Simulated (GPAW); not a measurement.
## Screening of a field by Zr2CO2 MXene monolayer

Aim: the dipole that a field along the normal induces in Zr2CO2 MXene monolayer.

Main program and level: GPAW 26.7.0; GPAW, PAW setups; layer in a repeated cell with vacuum, relaxation of atoms and in-plane cell, in the first sound run; inputs show where later runs differ.

## 1. The structure

The cell holds 5 atoms: 2 O, 2 Zr and 1 C. Cell: a = 3.289 Å, b = 3.289 Å, c = 20.953 Å, α = 90.0°, β = 90.0°, γ = 120.0°. Vacuum lies along c.

## 2. Relaxing the atoms

The atoms are relaxed first, since the surface dipole, and with it the work function, follows the positions of the outer layers.

run.py reads:

```python
import json
import numpy as np
from ase import Atoms
from ase.filters import FrechetCellFilter
from ase.optimize import BFGS
from gpaw import GPAW, PW

slab = Atoms(
    ['O', 'Zr', 'C', 'Zr', 'O'],
    positions=[
        [-0.00000, 1.89891, 8.00000],
        [1.64450, 0.94945, 9.17872],
        [0.00000, 0.00000, 10.47647],
        [-0.00000, 1.89891, 11.77423],
        [1.64450, 0.94945, 12.95295]],
    cell=[[3.289, 0.0, 0.0], [-1.6445, 2.84836, 0.0], [0.0, 0.0, 20.9529]],
    pbc=[True, True, True])

slab.calc = GPAW(mode=PW(600), xc='PBE', kpts={'size': (12, 12, 1), 'gamma': True},
                 occupations={'name': 'fermi-dirac', 'width': 0.05}, nbands='160%',
                 convergence={'density': 1e-05}, maxiter=200,
                 symmetry={'tolerance': 1e-3}, txt='slab.txt')
result = {}
# The in-plane cell is free; stress needs a cell that repeats along all three vectors
path = []
opt = BFGS(FrechetCellFilter(slab, mask=[1, 1, 0, 0, 0, 1]), maxstep=0.2)
opt.attach(lambda: path.append((slab.get_potential_energy(), slab.positions.tolist(), slab.get_forces().tolist())))
result['relaxed'] = bool(opt.run(fmax=0.02, steps=45))
result['path'] = path
result['cell'] = slab.cell.tolist()
print('in-plane lattice', slab.cell.cellpar().round(4)[[0, 1, 5]])
energy = slab.get_potential_energy()
fermi = slab.calc.get_fermi_level()
v = slab.calc.get_electrostatic_potential().mean((0, 1)) - fermi
n = slab.calc.get_pseudo_density().mean((0, 1))
L = slab.cell[2, 2]
z = np.arange(len(v)) * L / len(v)
low, high = slab.positions[:, 2].min(), slab.positions[:, 2].max()
below, above = np.interp([low - 5.8, high + 5.8], z, v)
slopes = [np.interp(x, z, np.gradient(v, z)) for x in (low - 5.8, high + 5.8)]
eps = np.array([[slab.calc.get_eigenvalues(k, s) for k in range(len(slab.calc.get_ibz_k_points()))]
                for s in range(slab.calc.get_number_of_spins())]) - fermi
top, bottom = eps[eps < 0].max(), eps[eps > 0].min()
dipole = slab.get_dipole_moment()[2]
print(f'energy {energy:.4f} eV, Fermi level {fermi:.4f} eV, dipole {dipole:.5f} e A')
print(f'potential 5.8 A off the faces, from the Fermi level: lower {below:.4f} eV, upper {above:.4f} eV')
print(f'slope of the potential there: lower {slopes[0]:.5f}, upper {slopes[1]:.5f} eV/A')
print(f'nearest levels on the mesh: {top:.4f} and {bottom:.4f} eV')
print('magnetic moment', round(slab.get_magnetic_moment(), 3))
result.update(energy=energy, fermi=fermi, dipole=dipole, below=below, above=above, slopes=slopes, edges=[top, bottom],
              z=z.tolist(), v=v.tolist(), n=n.tolist(), positions=slab.positions.tolist(),
              forces=slab.get_forces(apply_constraint=False).tolist(), moments=slab.get_magnetic_moments().tolist())
json.dump(result, open('result.json', 'w'))
```

The run is started by

```
OMP_NUM_THREADS=1 OPENBLAS_NUM_THREADS=1 python run.py
```

What it wrote:

```text
Step          Energy          fmax
BFGS:    0      -44.553318        5.013407
BFGS:    1      -45.290228        2.263864
BFGS:    2      -45.520392        0.380702
BFGS:    3      -45.525957        0.314060
BFGS:    4      -45.542874        0.169190
BFGS:    5      -45.544765        0.138076
BFGS:    6      -45.546970        0.137527
BFGS:    7      -45.550628        0.102613
BFGS:    8      -45.555271        0.054982
BFGS:    9      -45.556997        0.018235
in-plane lattice [  3.2822   3.2822 120.    ]
energy -45.5570 eV, Fermi level -0.2840 eV, dipole 0.00074 e A
potential 5.8 A off the faces, from the Fermi level: lower 4.8912 eV, upper 4.8880 eV
slope of the potential there: lower 0.00019, upper 0.00115 eV/A
nearest levels on the mesh: -0.4409 and 0.4903 eV
magnetic moment 0.0
```

Wall time 4.7 min (1 thread of AMD EPYC 9R14 (Zen 4), shared host); peak memory 0.43 GiB.

Numbers from this step:

```
dipole along the normal                    : 7.38e-4 e·Å
levels nearest the Fermi level on the mesh : -0.4409, 0.4903 eV from the Fermi level
```

Table of electrostatic potential energy of an electron (without an applied field's), less the Fermi level, planar mean by z:

```
z (Å)  electrostatic potential energy of an electron (without an applied field's), less the Fermi level, planar mean (eV)
    0                                                                                                                4.89
    1                                                                                                                4.89
    2                                                                                                                4.89
    3                                                                                                                4.89
    4                                                                                                                4.89
    5                                                                                                                4.89
    6                                                                                                                4.88
    7                                                                                                                4.45
    8                                                                                                               -8.58
    9                                                                                                               -21.7
   10                                                                                                               -5.08
   11                                                                                                               -5.12
   12                                                                                                               -21.2
   13                                                                                                               -7.09
   14                                                                                                                4.50
   15                                                                                                                4.87
   16                                                                                                                4.88
   17                                                                                                                4.89
   18                                                                                                                4.89
   19                                                                                                                4.89
   20                                                                                                                4.89
```

Pseudo valence density, planar mean against z:

| z (Å) | pseudo valence density, planar mean (e/Å³) |
| --- | --- |
| 5.0 | 3.6e-5 |
| 5.5 | 1.9e-4 |
| 6.0 | 9.7e-4 |
| 6.5 | 0.00525 |
| 7.0 | 0.0298 |
| 7.5 | 0.183 |
| 8.0 | 0.753 |
| 8.5 | 0.849 |
| 9.0 | 1.15 |
| 9.5 | 0.666 |
| 10.0 | 0.432 |
| 10.5 | 0.472 |
| 11.0 | 0.426 |
| 11.5 | 0.723 |
| 12.0 | 1.13 |
| 12.5 | 0.857 |
| 13.0 | 0.693 |
| 13.5 | 0.160 |
| 14.0 | 0.0254 |
| 14.5 | 0.00434 |
| 15.0 | 8.1e-4 |
| 15.5 | 1.6e-4 |
| 16.0 | 3.1e-5 |

The relaxation lowered the energy of the cell by 1.00 eV (energies extrapolated to zero smearing; the optimiser's log prints free energies). The largest force left on a free atom is 0.018 eV/Å.

## 3. The slab's potential

The work function is the vacuum plateau of the electrostatic potential less the Fermi level; a dipole layer lets the two faces have plateaus of their own.

This step: GPAW, PAW setups; slab in vacuum (GPAW 26.7.0).

The cell differs from the one that the last finished run ended in (c 20.953 → 20.642 Å).

Edit run.py of step 2 so:

```diff
@@ -3,4 +3,2 @@
 from ase import Atoms
-from ase.filters import FrechetCellFilter
-from ase.optimize import BFGS
 from gpaw import GPAW, PW
@@ -10,23 +8,16 @@
     positions=[
-        [-0.00000, 1.89891, 8.00000],
-        [1.64450, 0.94945, 9.17872],
-        [0.00000, 0.00000, 10.47647],
-        [-0.00000, 1.89891, 11.77423],
-        [1.64450, 0.94945, 12.95295]],
-    cell=[[3.289, 0.0, 0.0], [-1.6445, 2.84836, 0.0], [0.0, 0.0, 20.9529]],
-    pbc=[True, True, True])
+        [-0.00000, 1.89499, 8.00000],
+        [1.64111, 0.94749, 8.92181],
+        [0.00000, 0.00000, 10.32116],
+        [-0.00000, 1.89499, 11.72052],
+        [1.64111, 0.94749, 12.64233]],
+    cell=[[3.28222, 0.0, 0.0], [-1.64111, 2.84249, 0.0], [0.0, 0.0, 20.6423]],
+    pbc=[True, True, False])
 
-slab.calc = GPAW(mode=PW(600), xc='PBE', kpts={'size': (12, 12, 1), 'gamma': True},
+slab.calc = GPAW(mode=PW(500), xc='PBE', kpts={'size': (12, 12, 1), 'gamma': True},
                  occupations={'name': 'fermi-dirac', 'width': 0.05}, nbands='160%',
                  convergence={'density': 1e-05}, maxiter=200,
+                 poissonsolver={'dipolelayer': 'xy'},
                  symmetry={'tolerance': 1e-3}, txt='slab.txt')
 result = {}
-# The in-plane cell is free; stress needs a cell that repeats along all three vectors
-path = []
-opt = BFGS(FrechetCellFilter(slab, mask=[1, 1, 0, 0, 0, 1]), maxstep=0.2)
-opt.attach(lambda: path.append((slab.get_potential_energy(), slab.positions.tolist(), slab.get_forces().tolist())))
-result['relaxed'] = bool(opt.run(fmax=0.02, steps=45))
-result['path'] = path
-result['cell'] = slab.cell.tolist()
-print('in-plane lattice', slab.cell.cellpar().round(4)[[0, 1, 5]])
 energy = slab.get_potential_energy()
```

What it wrote:

```text
energy -44.8428 eV, Fermi level -0.2089 eV, dipole 0.00044 e A
potential 5.8 A off the faces, from the Fermi level: lower 4.8896 eV, upper 4.8814 eV
slope of the potential there: lower 0.00051, upper -0.00051 eV/A
nearest levels on the mesh: -0.4377 and 0.4868 eV
magnetic moment 0.0
```

The job ended after 33 s (1 thread; peak memory 0.26 GiB).

Numbers from this step:

```
dipole along the normal                    : 4.39e-4 e·Å
levels nearest the Fermi level on the mesh : -0.4377, 0.4868 eV from the Fermi level
upper work function                        : 4.881 eV
lower work function                        : 4.890 eV
upper ionisation energy                    : 5.319 eV
```

The electrostatic potential energy of an electron (without an applied field's), less the Fermi level, planar mean by z:

```
z (Å)  electrostatic potential energy of an electron (without an applied field's), less the Fermi level, planar mean (eV)
    0                                                                                                                4.89
    1                                                                                                                4.89
    2                                                                                                                4.89
    3                                                                                                                4.89
    4                                                                                                                4.89
    5                                                                                                                4.89
    6                                                                                                                4.86
    7                                                                                                                4.12
    8                                                                                                               -12.3
    9                                                                                                               -21.5
   10                                                                                                               -5.89
   11                                                                                                               -6.66
   12                                                                                                               -18.5
   13                                                                                                               -2.46
   14                                                                                                                4.65
   15                                                                                                                4.87
   16                                                                                                                4.88
   17                                                                                                                4.88
   18                                                                                                                4.88
   19                                                                                                                4.88
   20                                                                                                                4.88
```

Pseudo valence density, planar mean against z:

```csv
z (Å),"pseudo valence density, planar mean (e/Å³)"
5.0,6.3e-5
5.5,3.2e-4
6.0,0.00167
6.5,0.00874
7.0,0.0545
7.5,0.324
8.0,0.873
8.5,0.893
9.0,1.13
9.5,0.514
10.0,0.450
10.5,0.467
11.0,0.448
11.5,0.952
12.0,0.992
12.5,0.881
13.0,0.493
13.5,0.0922
14.0,0.0149
14.5,0.00264
15.0,5.0e-4
15.5,9.3e-5
```

The layer is gapped, so the Fermi level lies somewhere inside the gap, set by smearing and numerics, and these work functions are no property of the material; the band edges below the vacuum level are. The potential is flat to 5.1e-4 eV/Å where it is read, so the vacuum is wide enough.

## 4. Field on

A uniform field along the normal polarises the slab; the atoms stay fixed, so this is the electronic response alone.

Edit run.py of step 3 so:

```diff
@@ -4,2 +4,3 @@
 from gpaw import GPAW, PW
+from gpaw.external import ConstantElectricField
 
@@ -20,2 +21,3 @@
                  poissonsolver={'dipolelayer': 'xy'},
+                 external=ConstantElectricField(-0.2, [0, 0, 1]),
                  symmetry={'tolerance': 1e-3}, txt='slab.txt')
```

What it wrote:

```text
energy -44.8485 eV, Fermi level -0.2102 eV, dipole -0.05761 e A
potential 5.8 A off the faces, from the Fermi level: lower 4.3287 eV, upper 5.4459 eV
slope of the potential there: lower 0.00051, upper -0.00051 eV/A
nearest levels on the mesh: -0.4376 and 0.4867 eV
magnetic moment 0.0
```

Run time: 2 min. Hardware: 1 thread; peak memory 0.54 GiB.

This step gave:

- dipole along the normal: -0.05761 e·Å
- levels nearest the Fermi level on the mesh: -0.4376, 0.4867 eV from the Fermi level
- potential below the slab, the applied field's own ramp left out: 4.329 eV from the Fermi level
- potential above the slab, the applied field's own ramp left out: 5.446 eV from the Fermi level

Table of electrostatic potential energy of an electron (without an applied field's), less the Fermi level, planar mean by z:

```
z (Å)  electrostatic potential energy of an electron (without an applied field's), less the Fermi level, planar mean (eV)
  0.0                                                                                                                4.89
  0.5                                                                                                                4.33
  1.0                                                                                                                4.33
  1.5                                                                                                                4.33
  2.0                                                                                                                4.33
  2.5                                                                                                                4.33
  3.0                                                                                                                4.33
  3.5                                                                                                                4.33
  4.0                                                                                                                4.33
  4.5                                                                                                                4.33
  5.0                                                                                                                4.33
  5.5                                                                                                                4.32
  6.0                                                                                                                4.30
  6.5                                                                                                                4.20
  7.0                                                                                                                3.59
  7.5                                                                                                              -0.104
  8.0                                                                                                               -12.7
  8.5                                                                                                               -15.8
  9.0                                                                                                               -21.8
  9.5                                                                                                               -9.64
 10.0                                                                                                               -5.95
 10.5                                                                                                               -7.77
 11.0                                                                                                               -6.53
 11.5                                                                                                               -18.9
 12.0                                                                                                               -18.2
 12.5                                                                                                               -12.7
 13.0                                                                                                               -1.99
 13.5                                                                                                                4.15
 14.0                                                                                                                5.20
 14.5                                                                                                                5.40
 15.0                                                                                                                5.43
 15.5                                                                                                                5.44
 16.0                                                                                                                5.44
 16.5                                                                                                                5.44
 17.0                                                                                                                5.45
 17.5                                                                                                                5.45
 18.0                                                                                                                5.45
 18.5                                                                                                                5.45
 19.0                                                                                                                5.45
 19.5                                                                                                                5.45
 20.0                                                                                                                5.45
 20.5                                                                                                                5.12
```

Force by atom:

```csv
atom,x (eV/Å),y (eV/Å),z (eV/Å),size
O1,0.000,0.000,0.090,0.090
Zr2,0.000,0.000,-0.102,0.102
C3,0.000,0.000,0.067,0.067
Zr4,0.000,0.000,-0.129,0.129
O5,0.000,0.000,0.073,0.073
```

The dipole is now -0.0576 e Å, against 4.4e-4 in the run without a field.

(Part 1 of 2 ends here.)

[Logs are printed without paths, hosts, clocks, repeated set-up lines and the standing remarks that a program may print on its own settings, such as how far it seeks lower states.]

[Hosts, paths, dates, database ids (printed as entryN), source tags and the programs' standing remarks are cut or masked in the printed files.]
